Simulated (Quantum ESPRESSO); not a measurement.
# AlSi3 (Pm-3m): what goes wrong in a phonon run

Aim: a sound run on AlSi3 (Pm-3m), then inputs with one fault each.

Method: DFT LDA, scalar-relativistic, plane waves, PseudoDojo norm-conserving pseudopotentials, in Quantum ESPRESSO 7.5.

The structure was built from a prototype and need not be the compound's stable phase.

### Step 1. The starting structure

Symmetry: Pm-3m, No. 221, cubic system. Conventional cell: a = 3.849 Å, b = 3.849 Å, c = 3.849 Å, α = 90.00°, β = 90.00°, γ = 90.00°. Nearest to Al lie 12 Si at 2.72 Å. Si has 4 Al at 2.72 Å and 8 Si at 2.72 Å nearest. Farther neighbours are not listed.

### Step 2. Self-consistent run for the response

Perturbation theory inherits every error of the wavefunctions, so the threshold is set near the limit of the arithmetic. Occupations are smeared.

The input, scf.in:

```
&control
   calculation = 'scf'
   prefix = 'x'
   outdir = './tmp'
   pseudo_dir = './pseudo'
   tprnfor = .true.
   tstress = .true.
/
&system
   ibrav = 1
   celldm(1) = 7.27420855
   nat = 4
   ntyp = 2
   ecutwfc = 32.0
   occupations = 'smearing'
   smearing = 'mv'
   degauss = 0.02
/
&electrons
   conv_thr = 1.0d-12
   mixing_beta = 0.7
   electron_maxstep = 100
/
ATOMIC_SPECIES
 Al     26.9815  Al.upf
 Si     28.0850  Si.upf
ATOMIC_POSITIONS crystal
 Al     0.000000000   0.000000000   0.000000000
 Si     0.000000000   0.500000000   0.500000000
 Si     0.500000000   0.000000000   0.500000000
 Si     0.500000000   0.500000000   0.000000000
K_POINTS automatic
 8 8 8 0 0 0
```

Command:

```sh
OMP_NUM_THREADS=1 mpirun -n 4 pw.x -nk 4 -in scf.in > scf.out
```

What it wrote:

```text
[banners, grids, parts of the stress and lines that vanish by symmetry left out]
Program PWSCF v.7.5
     bravais-lattice index     =            1
     lattice parameter (alat)  =       7.2742  a.u.
[...]
kinetic-energy cutoff     =      32.0000  Ry
     charge density cutoff     =     128.0000  Ry
     scf convergence threshold =      1.0E-12
[...]
Exchange-correlation= SLA  PW   NOGX NOGC
                           (   1   4   0   0   0   0   0)
[...]
48 Sym. Ops., with inversion, found
[...]
number of k points=    35  Marzari-Vanderbilt smearing, width (Ry)=  0.0200
[...]
End of self-consistent calculation
[...]
the Fermi energy is    10.4399 ev
!    total energy              =     -30.21304055 Ry
[...]
convergence has been achieved in   9 iterations
[...]
atom    1 type  1   force =     0.00000000    0.00000000    0.00000000
     atom    2 type  2   force =     0.00000000    0.00000000    0.00000000
     atom    3 type  2   force =     0.00000000    0.00000000    0.00000000
     atom    4 type  2   force =     0.00000000    0.00000000    0.00000000
     Total force =     0.000000     Total SCF correction =     0.000000
[...]
total   stress  (Ry/bohr**3)                   (kbar)     P=       -0.13
[...]
XML data file, charge density, pseudopotentials, collected wavefunctions

   JOB DONE.
```

Wall time 3.4 s (4 MPI ranks of Arm Neoverse V1, shared host).

Numbers from this step:

| Item | Value |
| --- | --- |
| volume per atom | 14.26 Å³ |
| pressure | -0.01300 GPa |
| gap on the k-mesh | 0 eV |

The cell stands at -0.013 GPa, close enough for phonons.

### Step 3. Linear response on the mesh

Linear response treats each wavevector in the unit cell, with no supercell; the 2×2×2 mesh fixes the range of the force constants to be had.

The input, ph.in:

```
phonons
&inputph
   prefix = 'x'
   outdir = './tmp'
   fildyn = 'x.dyn'
   tr2_ph = 1.0d-18
   alpha_mix(1) = 0.4
   nmix_ph = 8
   ldisp = .true.
   nq1 = 2
   nq2 = 2
   nq3 = 2
/
```

Command:

```sh
OMP_NUM_THREADS=1 mpirun -n 4 ph.x -nk 4 -in ph.in > ph.out
```

What it wrote:

```text
[banners, grids, parts of the stress and lines that vanish by symmetry left out]
[banner, memory and clock lines left out]
Program PHONON v.7.5

     ./tmp/x.save/

     IMPORTANT: XC functional enforced from input :
     Exchange-correlation= PW
                           (   1   4   0   0   0   0   0)
     Any further DFT definition will be discarded
     Please, verify this is what you really want

     G-vector sticks info

     Reading collected, re-writing distributed wavefunctions in ./tmp/

     Dynamical matrices for ( 2, 2, 2)  uniform grid of q-points
     (   4 q-points):
       N         xq(1)         xq(2)         xq(3)
       1   0.000000000   0.000000000   0.000000000
       2   0.000000000   0.000000000  -0.500000000
[...]
Number and degeneracy of irreps per q-point
       N         xq(1)         xq(2)         xq(3)   N irreps
       1   0.000000000   0.000000000   0.000000000       4
[...]
2   0.000000000   0.000000000  -0.500000000       8
        1   1   2   2   1   1   2   2
       3   0.000000000  -0.500000000  -0.500000000       9
        1   1   1   1   2   1   1   2   2
       4  -0.500000000  -0.500000000  -0.500000000       5
        1   2   3   3   3

     Calculation of q =    0.0000000   0.0000000   0.0000000

     phonons

     bravais-lattice index     =            1
     lattice parameter (alat)  =       7.2742  a.u.
     unit-cell volume          =     384.9083 (a.u.)^3
     number of atoms/cell      =            4
     number of atomic types    =            2
     kinetic-energy cut-off    =      32.0000  Ry
     charge density cut-off    =     128.0000  Ry
     convergence threshold     =      1.0E-18
     beta                      =       0.4000
     number of iterations used =            8
     Exchange-correlation= PW
                           (   1   4   0   0   0   0   0)

     celldm(1)=    7.27421  celldm(2)=    0.00000  celldm(3)=    0.00000
     celldm(4)=    0.00000  celldm(5)=    0.00000  celldm(6)=    0.00000

     crystal axes: (cart. coord. in units of alat)
               a(1) = (  1.0000  0.0000  0.0000 )
               a(2) = (  0.0000  1.0000  0.0000 )
               a(3) = (  0.0000  0.0000  1.0000 )

     reciprocal axes: (cart. coord. in units 2 pi/alat)
               b(1) = (  1.0000  0.0000  0.0000 )
               b(2) = (  0.0000  1.0000  0.0000 )
               b(3) = (  0.0000  0.0000  1.0000 )

     Atoms inside the unit cell:

     Cartesian axes

     site n.  atom      mass           positions (alat units)
        1  Al     26.9815   tau(    1) = (    0.00000    0.00000    0.00000  )
        2  Si     28.0850   tau(    2) = (    0.00000    0.50000    0.50000  )
        3  Si     28.0850   tau(    3) = (    0.50000    0.00000    0.50000  )
        4  Si     28.0850   tau(    4) = (    0.50000    0.50000    0.00000  )

     Computing dynamical matrix for
                    q = (   0.0000000   0.0000000   0.0000000 )

     49 Sym.Ops. (with q -> -q+G )

     G cutoff =  171.5622  (   9435 G-vectors)     FFT grid: ( 27, 27, 27)

     number of k points=    35  Marzari-Vanderbilt smearing, width (Ry)=  0.0200

     PseudoPot. # 1 for Al read from file:
     ./pseudo/Al.upf
     Pseudo is Norm-conserving + core correction, Zval =  3.0

     PseudoPot. # 2 for Si read from file:
     ./pseudo/Si.upf
     Pseudo is Norm-conserving + core correction, Zval =  4.0

     Mode symmetry, O_h (m-3m)  point group:

     Atomic displacements:
     There are    4 irreducible representations

     Representation     1      3 modes -  To be done

     Representation     2      3 modes -  To be done

[...]
Alpha used in Ewald sum =   1.3000

     Representation #   1 modes #   1   2   3

     Self-consistent Calculation
      iter #   1   av.it.:   5.0
      thresh= 1.000E-02 alpha_mix =  0.400 |ddv_scf|^2 =  5.434E-07
      iter #   2   av.it.:   9.4
      thresh= 7.372E-05 alpha_mix =  0.400 |ddv_scf|^2 =  1.644E-09
[...]
End of self-consistent calculation

     Convergence has been achieved

     Representation #   2 modes #   4   5   6

     Self-consistent Calculation
[...]
End of self-consistent calculation

     Convergence has been achieved

[...]
Convergence has been achieved

[...]
Convergence has been achieved

     Number of q in the star =    1
     List of q in the star:
[...]
Diagonalizing the dynamical matrix

     q = (    0.000000000   0.000000000   0.000000000 )

 **************************************************************************
     freq (    1) =      -1.464660 [THz] =     -48.855798 [cm-1]
     freq (    2) =      -1.464660 [THz] =     -48.855798 [cm-1]
     freq (    3) =      -1.464660 [THz] =     -48.855798 [cm-1]
     freq (    4) =      -0.019672 [THz] =      -0.656177 [cm-1]
     freq (    5) =      -0.019672 [THz] =      -0.656177 [cm-1]
     freq (    6) =      -0.019672 [THz] =      -0.656177 [cm-1]
     freq (    7) =       2.445583 [THz] =      81.575854 [cm-1]
     freq (    8) =       2.445583 [THz] =      81.575854 [cm-1]
     freq (    9) =       2.445583 [THz] =      81.575854 [cm-1]
     freq (   10) =       9.032583 [THz] =     301.294537 [cm-1]
     freq (   11) =       9.032583 [THz] =     301.294537 [cm-1]
     freq (   12) =       9.032583 [THz] =     301.294537 [cm-1]
 **************************************************************************

     Mode symmetry, O_h (m-3m)  point group:

     freq (   1-   3) =        -48.9  [cm-1]   --> T_1u G_15  G_4- I
     freq (   4-   6) =         -0.7  [cm-1]   --> T_1u G_15  G_4- I
     freq (   7-   9) =         81.6  [cm-1]   --> T_2u G_25  G_5-
     freq (  10-  12) =        301.3  [cm-1]   --> T_1u G_15  G_4- I

     Calculation of q =    0.0000000   0.0000000  -0.5000000
     [... set-up and bands at k+q left out ...]

     Mode symmetry, D_4h(4/mmm) point group:

     Atomic displacements:
     There are    8 irreducible representations

[...]
Message from routine init_vloc:
     Interpolation table for Vloc re-allocated

     Alpha used in Ewald sum =   1.3000

     Representation #   1 mode #   1

[...]
[... iterations left out ...]
[...]
Convergence has been achieved

     Representation #   2 mode #   2

[...]
[... iterations left out ...]
[...]
Convergence has been achieved

     Representation #   3 modes #   3   4

[...]
Convergence has been achieved

     Representation #   4 modes #   5   6

[...]
Convergence has been achieved

[...]
Convergence has been achieved

[...]
Convergence has been achieved

[...]
Convergence has been achieved

[...]
Convergence has been achieved

     Number of q in the star =    3
     List of q in the star:
[...]
Diagonalizing the dynamical matrix

     q = (    0.000000000   0.000000000  -0.500000000 )

[...]
freq (    1) =       2.190108 [THz] =      73.054137 [cm-1]
     freq (    2) =       2.190108 [THz] =      73.054137 [cm-1]
     freq (    3) =       2.811947 [THz] =      93.796454 [cm-1]
     freq (    4) =       2.811947 [THz] =      93.796454 [cm-1]
     freq (    5) =       4.267629 [THz] =     142.352796 [cm-1]
     freq (    6) =       5.496775 [THz] =     183.352662 [cm-1]
     freq (    7) =       6.093894 [THz] =     203.270420 [cm-1]
     freq (    8) =       6.093894 [THz] =     203.270420 [cm-1]
     freq (    9) =       6.451525 [THz] =     215.199695 [cm-1]
     freq (   10) =       7.228903 [THz] =     241.130261 [cm-1]
     freq (   11) =       7.815242 [THz] =     260.688415 [cm-1]
     freq (   12) =       7.815242 [THz] =     260.688415 [cm-1]
[...]
Mode symmetry, D_4h(4/mmm) point group:

     freq (   1-   2) =         73.1  [cm-1]   --> E_g  X_5  M_5
     freq (   3-   4) =         93.8  [cm-1]   --> E_u  X_5' M_5'
     freq (   5-   5) =        142.4  [cm-1]   --> A_2u X_4' M_4'
     freq (   6-   6) =        183.4  [cm-1]   --> B_1g X_2  M_2
     freq (   7-   8) =        203.3  [cm-1]   --> E_g  X_5  M_5
     freq (   9-   9) =        215.2  [cm-1]   --> A_1g X_1  M_1
     freq (  10-  10) =        241.1  [cm-1]   --> A_2u X_4' M_4'
     freq (  11-  12) =        260.7  [cm-1]   --> E_u  X_5' M_5'

     Calculation of q =    0.0000000  -0.5000000  -0.5000000
     [... set-up and bands at k+q left out ...]

     Mode symmetry, D_4h(4/mmm) point group:

     Atomic displacements:
     There are    9 irreducible representations

[...]
Alpha used in Ewald sum =   1.3000

[...]
Convergence has been achieved

[...]
Convergence has been achieved

[...]
Convergence has been achieved

[...]
Convergence has been achieved

[...]
Convergence has been achieved

[...]
Convergence has been achieved

     Representation #   7 mode #   8

[...]
Convergence has been achieved

[...]
Convergence has been achieved

     Representation #   9 modes #  11  12

[...]
Convergence has been achieved

     Number of q in the star =    3
     List of q in the star:
[...]
3  -0.500000000   0.000000000  -0.500000000

     Diagonalizing the dynamical matrix

     q = (    0.000000000  -0.500000000  -0.500000000 )

[...]
freq (    1) =       0.663851 [THz] =      22.143688 [cm-1]
     freq (    2) =       2.728989 [THz] =      91.029262 [cm-1]
     freq (    3) =       2.728989 [THz] =      91.029262 [cm-1]
     freq (    4) =       4.409148 [THz] =     147.073358 [cm-1]
     freq (    5) =       4.569237 [THz] =     152.413344 [cm-1]
     freq (    6) =       5.120372 [THz] =     170.797217 [cm-1]
     freq (    7) =       5.637602 [THz] =     188.050163 [cm-1]
     freq (    8) =       5.637602 [THz] =     188.050163 [cm-1]
     freq (    9) =       6.212875 [THz] =     207.239195 [cm-1]
     freq (   10) =       6.394057 [THz] =     213.282776 [cm-1]
     freq (   11) =       7.980940 [THz] =     266.215496 [cm-1]
     freq (   12) =       7.980940 [THz] =     266.215496 [cm-1]
[...]
Mode symmetry, D_4h(4/mmm) point group:

     freq (   1-   1) =         22.1  [cm-1]   --> A_2g X_4  M_4
     freq (   2-   3) =         91.0  [cm-1]   --> E_u  X_5' M_5'
     freq (   4-   4) =        147.1  [cm-1]   --> B_1g X_2  M_2
     freq (   5-   5) =        152.4  [cm-1]   --> B_1u X_2' M_2'
     freq (   6-   6) =        170.8  [cm-1]   --> B_2g X_3  M_3
     freq (   7-   8) =        188.1  [cm-1]   --> E_g  X_5  M_5
     freq (   9-   9) =        207.2  [cm-1]   --> A_1g X_1  M_1
     freq (  10-  10) =        213.3  [cm-1]   --> A_2u X_4' M_4'
     freq (  11-  12) =        266.2  [cm-1]   --> E_u  X_5' M_5'

     Calculation of q =   -0.5000000  -0.5000000  -0.5000000
     [... set-up and bands at k+q left out ...]

     Mode symmetry, O_h (m-3m)  point group:

     Atomic displacements:
     There are    5 irreducible representations

[...]
Representation     4      3 modes -  To be done

     Representation     5      3 modes -  To be done

     Alpha used in Ewald sum =   1.3000

     Representation #   1 mode #   1

[...]
Convergence has been achieved

     Representation #   2 modes #   2   3

[...]
Convergence has been achieved

[...]
Convergence has been achieved

     Representation #   4 modes #   7   8   9

     Self-consistent Calculation

[...]
[... iterations left out ...]
[...]
End of self-consistent calculation

     Convergence has been achieved

     Representation #   5 modes #  10  11  12

     Self-consistent Calculation

      iter #   1   av.it.:   3.9
      thresh= 1.000E-02 alpha_mix =  0.400 |ddv_scf|^2 =  2.382E-09

      [... iterations left out ...]
      iter #   8   av.it.:   9.4
      thresh= 1.545E-10 alpha_mix =  0.400 |ddv_scf|^2 =  4.090E-22

     End of self-consistent calculation

     Convergence has been achieved

     Number of q in the star =    1
     List of q in the star:
          1  -0.500000000  -0.500000000  -0.500000000

     Diagonalizing the dynamical matrix

     q = (   -0.500000000  -0.500000000  -0.500000000 )

 **************************************************************************
     freq (    1) =      -2.588022 [THz] =     -86.327117 [cm-1]
     freq (    2) =      -2.588022 [THz] =     -86.327117 [cm-1]
     freq (    3) =      -2.588022 [THz] =     -86.327117 [cm-1]
     freq (    4) =      -2.136216 [THz] =     -71.256499 [cm-1]
     freq (    5) =      -2.136216 [THz] =     -71.256499 [cm-1]
     freq (    6) =       3.392932 [THz] =     113.176034 [cm-1]
     freq (    7) =       3.392932 [THz] =     113.176034 [cm-1]
     freq (    8) =       3.392932 [THz] =     113.176034 [cm-1]
     freq (    9) =       8.167990 [THz] =     272.454816 [cm-1]
     freq (   10) =       9.695895 [THz] =     323.420257 [cm-1]
     freq (   11) =       9.695895 [THz] =     323.420257 [cm-1]
     freq (   12) =       9.695895 [THz] =     323.420257 [cm-1]
 **************************************************************************

     Mode symmetry, O_h (m-3m)  point group:

     freq (   1-   3) =        -86.3  [cm-1]   --> T_1u G_15  G_4-
     freq (   4-   5) =        -71.3  [cm-1]   --> E_u  G_12' G_3-
     freq (   6-   8) =        113.2  [cm-1]   --> T_2u G_25  G_5-
     freq (   9-   9) =        272.5  [cm-1]   --> A_2u G_2'  G_2-
     freq (  10-  12) =        323.4  [cm-1]   --> T_1u G_15  G_4-


[key lines of the parts left out:]
the Fermi energy is    10.4399 ev
```

The job ended after 5.3 min (4 MPI ranks).

This step gave:

```yaml
largest_acoustic_frequency_at_the_zone_centre_before_the_sum_rule: -0.66 cm⁻¹
highest_optical_zone_centre_mode_no_lo_to_term: 301.3 cm⁻¹
lowest_optical_zone_centre_mode: -48.86 cm⁻¹
lowest_mode_on_the_q_mesh_acoustic_ones_at_the_zone_centre_apart: -86.33 cm⁻¹
```

Frequencies (cm⁻¹) at each irreducible wavevector; negative means imaginary. Frequencies by wavevector:

```tsv
q (fractions)	star	mode 1	mode 2	mode 3	mode 4	mode 10	mode 11	mode 12
0 0 0	1	-48.86	-48.86	-48.86	-0.66	301.3	301.3	301.3
0 0 -0.5	3	73.05	73.05	93.8	93.8	241.1	260.7	260.7
0 -0.5 -0.5	3	22.14	91.03	91.03	147.1	213.3	266.2	266.2
-0.5 -0.5 -0.5	1	-86.33	-86.33	-86.33	-71.26	323.4	323.4	323.4
```

The acoustic modes at Γ come out as far as 0.7 cm⁻¹ from zero, where they should vanish, a small numerical error. The lowest optical mode is imaginary, 49i cm⁻¹, an instability at this level and on this k mesh.

### Step 4. Ground state: an atom off its rest

scf.in: that of step 2 with these lines changed.

```diff
@@ -19,5 +19,5 @@
 &electrons
-   conv_thr = 1.0d-12
+   conv_thr = 1.0d-10
    mixing_beta = 0.7
-   electron_maxstep = 100
+   electron_maxstep = 60
 /
@@ -27,3 +27,3 @@
 ATOMIC_POSITIONS crystal
- Al     0.000000000   0.000000000   0.000000000
+ Al     0.038967665   0.012989222   0.000000000
  Si     0.000000000   0.500000000   0.500000000
```

Command:

```sh
OMP_NUM_THREADS=1 mpirun -n 4 pw.x -nk 4 -in scf.in > scf.out
```

What it wrote:

```text
[banners, grids, parts of the stress and lines that vanish by symmetry left out]
[banner, memory and clock lines left out]
Program PWSCF v.7.5

[...]
kinetic-energy cutoff     =      32.0000  Ry
     charge density cutoff     =     128.0000  Ry
     scf convergence threshold =      1.0E-10
[...]
Exchange-correlation= SLA  PW   NOGX NOGC
                           (   1   4   0   0   0   0   0)
[...]
2 Sym. Ops. (no inversion) found
[...]
number of k points=   170  Marzari-Vanderbilt smearing, width (Ry)=  0.0200
[...]
c_bands:  1 eigenvalues not converged
     c_bands:  1 eigenvalues not converged
[...]
End of self-consistent calculation
[...]
the Fermi energy is    10.4307 ev
!    total energy              =     -30.20912105 Ry
[...]
convergence has been achieved in   9 iterations
[...]
atom    1 type  1   force =    -0.02522989   -0.00874768    0.00000000
     atom    2 type  2   force =    -0.01047532    0.00567124    0.00000000
     atom    3 type  2   force =     0.01768000   -0.00362047    0.00000000
     atom    4 type  2   force =     0.01802522    0.00669691    0.00000000
     Total force =     0.039375     Total SCF correction =     0.000006
[...]
total   stress  (Ry/bohr**3)                   (kbar)     P=        6.01
[...]
XML data file, charge density, pseudopotentials, collected wavefunctions
```

The job ended after 13 s (4 MPI ranks; 51 s of CPU time).

The program raised no error, yet the settings are not those of a careful run.

The fault: an atom off its rest; the pressure is 0.6007 GPa against -0.01300 GPa in the sound run.

Away from a minimum forces act and symmetry drops; the atoms have to be relaxed first.

[end of part 1 of 2]

[Host names and launcher messages were left out of these logs when they were recorded.]

[Logs are printed without paths, hosts, clocks, repeated set-up lines and the standing remarks that a program may print on its own settings, such as how far it seeks lower states.]

[Hosts, paths, dates, database ids (printed as entryN), source tags and the programs' standing remarks are cut or masked in the printed files.]
